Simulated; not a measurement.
Records of electronic-structure calculations.

### SnTe2 monolayer (2H): from the cell to its phonons

The cell holds 3 atoms: 1 Sn and 2 Te. Its edges and angles: a = 3.716 Å, b = 3.716 Å, c = 32.577 Å, α = 90.0°, β = 90.0°, γ = 120.0°. Vacuum lies along c.

- method: DFT PBEsol, scalar-relativistic, plane waves, PAW
- program: unnamed code
- settings of one run: cutoff 420 eV, 15×15×1 k-mesh, 3×3×1 q-mesh, Methfessel-Paxton occupations, smearing width 0.15 eV
- cost: 2 runs, 5.8 min in all on 8 threads of Arm Neoverse V2, shared host (the runs of this entry)
- notes: Values taken over the cell’s volume include its vacuum. The program’s warnings: eigensolver not converged, symmetry narrowed by fft grid and vibrations at or below zero. With no gap, or one that is small against the smearing, the frequencies hang on the k mesh and the smearing, most of all near Kohn anomalies. In a sheet or slab the interpolated bending branch near Γ is rough, since the rotational sum rule isn’t imposed. Spin-orbit coupling is left out, which can matter for the heavy elements here. A phonon run warned that its eigensolver left some bands unconverged in a pass. The starting cell was built on a prototype and not taken from a measurement. These are harmonic frequencies at zero temperature: anharmonic shifts, linewidths and thermal expansion are left out.
- space group (within 0.01 Å): P-6m2
- area per atom: 3.99 Å²
- electronic character: no gap on this mesh
- highest optical mode at the zone centre (no LO-TO term): 115 cm⁻¹
- lowest optical zone-centre mode: 61.5 cm⁻¹
- lowest mode on the q mesh (acoustic modes at Γ apart): -24.3 cm⁻¹
- highest frequency on the path or at a solved wavevector: 145 cm⁻¹
- imaginary modes on the 3×3×1 q mesh: yes

Modes are clearly imaginary (beyond 10i cm⁻¹) at 2 of the 3 irreducible wavevectors, most at q = (0.333, 0.333, 0) (24.3i cm⁻¹), so this structure is not a minimum of the energy. The optical modes at Γ span 62 to 115 cm⁻¹.

[Hosts, paths, dates, database ids (printed as entryN), source tags and the programs' standing remarks are cut or masked in the printed files.]
